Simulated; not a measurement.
# Random alloy of the zinc-blende GaP-GaAs line, x = 0.375 (64 atoms), relaxed: mesh and functional compared

Which bonds does the relaxation leave, and how do the Kohn-Sham gap, forces and pressure change with k-mesh and functional?

Calculated with an electronic-structure code: Kohn-Sham DFT, PBE, PAW (set soft_2), plane waves; cutoff 420 eV, Γ point, fermi-dirac smearing of 0.025 eV.

**The cell**

The cell holds 64 atoms: 32 Ga, 20 P and 12 As. Cell: a = 11.200 Å, b = 11.200 Å, c = 11.200 Å, α = 90.0°, β = 90.0°, γ = 90.0°. It derives from GaP (zinc-blende GaP-GaAs) and GaAs, repeated 2×2×2. Zinc-blende GaP-GaAs: 64 atoms, 12 of 32 P sites given to As at random, cell and internal coordinates interpolated linearly between the end members (Vegard's rule); not relaxed, displaced by a Gaussian of 0.02 Å. Lattice constants are starting values near those of PBE.

Cell and atoms were relaxed with PBE. The walk converged after 4 steps by the program's count, with a largest force component of 0.00200 eV/Å; it began at an r.m.s. force component of 0.35 eV/Å. The edges went from 11.200, 11.200, 11.200 to 11.200, 11.200, 11.200 Å, and the volume from 21.952 to 21.953 Å³ an atom (+0.0 %).

The input of the reference single point:

```yaml
crystal:
  lattice:
    - [11.20033, -0.00085, 0.00049]
    - [-0.00085, 11.20021, 0.00036]
    - [0.00049, 0.00036, 11.20006]
  atoms:
    - { symbol: Ga, position: [0.00247, 0.99669, 0.00302] }
    - { symbol: P, position: [0.12392, 0.12522, 0.12398] }
    - { symbol: Ga, position: [0.99894, 0.25017, 0.24337] }
    - { symbol: As, position: [0.12495, 0.37529, 0.37518] }
    [... 58 atom lines left out ...]
    - { symbol: Ga, position: [0.75076, 0.74952, 0.49997] }
    - { symbol: P, position: [0.87709, 0.87205, 0.62412] }
kpoints:
  mp_grid: { grid: [1, 1, 1] }
hamiltonian:
  xc: pbe
scf:
  occupations: { method: fermi_dirac, width: 0.025 }
output:
  forces: true
  stress: true
  populations: true
  dos:
    method: { smearing: { sigma: 0.08 } }
    de: 0.05
    projected: { site_lists: { As: [As], Ga: [Ga], P: [P] } }
  eigenvalues: true
  write_density: true
  write_potential: true
  volumetric_format: npy
```

**Bonds after relaxation**

Bonds by pair of elements; cutoffs follow the first minimum of g(r), held within bounds set by covalent radii, and pairs that aren't listed don't count as bonded:

```
pair A-B  cutoff (Å)  bonds  mean length (Å)  spread (Å)  shortest (Å)  B about A  A about B
    Ga-P        2.83     80              2.4       0.008          2.38        2.5          4
   Ga-As        2.88     48             2.47       0.008          2.46        1.5          4
```

How many atoms have how many bonded neighbours:

| element | mean | 4 |
| --- | --- | --- |
| As | 4 | 12 |
| Ga | 4 | 32 |
| P | 4 | 20 |

**Levels of theory**

Single points at the relaxed geometry:

```
functional  k-mesh  Kohn-Sham gap (eV)  pressure (GPa)  r.m.s. force component (eV/Å)  SCF cycles     time
       PBE   1×1×1               0.957            0.00                          0.001           8     23 s
       PBE   2×2×2               0.971           -0.27                          0.011           8  3.8 min
     HSE06   1×1×1               1.912           -1.97                          0.015          23  6.8 min
    r2SCAN   1×1×1               1.455           -2.54                          0.017           9     57 s
    PBEsol   1×1×1               0.879           -2.87                          0.009           8     23 s
```

The gap is that between the highest filled and lowest empty Kohn-Sham level on the run's k-points. Cutoffs: 420 eV for PBE, HSE06 and PBEsol; 500 eV for r2SCAN. Times come from shared hosts and are rough.

**Findings**

The Kohn-Sham gap is 0.96 eV with PBE on the 1×1×1 mesh and 0.97 eV on 2×2×2. On the 1×1×1 mesh HSE06 changes the gap by +0.96 eV against PBE. Carrying that shift over to the 2×2×2 mesh gives 0.97 + 0.96 = 1.93 eV, an estimate that takes the shift to be alike at all k-points. On the reference's mesh the gap changes with r2SCAN by +0.50 eV and PBEsol by -0.08 eV. Against the reference the pressure changes with HSE06 by -2.0 GPa, r2SCAN by -2.5 GPa and PBEsol by -2.9 GPa; a negative change means a smaller volume than PBE would take. The denser mesh moves the energy by -81.9 meV/atom and the pressure by -0.27 GPa, so the reference mesh, on which the relaxation ran, isn't converged.

Limits: All single points share the geometry relaxed with PBE. One random arrangement of the atoms on their sites. In some runs the program notes that it cut back its work space to fit the memory limit, the exchange threshold is loose for the stress and the SCF threshold is loose for the stress. Spin–orbit coupling is left out; it splits the top valence bands of compounds with Ge, As, Se, Sb or Te and narrows their gaps.

Wall times in the study that this comes from, which may hold more runs than are used here (Ga8As3P5, 64 atoms), all on 4 threads of Arm Neoverse V2, shared host:

| run | level | k-mesh | cutoff | wall time |
| --- | --- | --- | --- | --- |
| SCF | PBE | 1×1×1 | 420 eV | 13 s |
| cell relaxation | PBE | 1×1×1 | 420 eV | 63 s |
| SCF and DOS | PBE | 1×1×1 | 420 eV | 23 s |
| SCF and DOS | PBE | 2×2×2 | 420 eV | 3.8 min |
| SCF and DOS | HSE06 | 1×1×1 | 420 eV | 6.8 min |
| SCF and DOS | r2SCAN | 1×1×1 | 500 eV | 57 s |
| SCF and DOS | PBEsol | 1×1×1 | 420 eV | 23 s |

[Logs are printed without paths, hosts, clocks, repeated set-up lines and the standing remarks that a program may print on its own settings, such as how far it seeks lower states.]

[Hosts, paths, dates, database ids (printed as entryN), source tags and the programs' standing remarks are cut or masked in the printed files.]
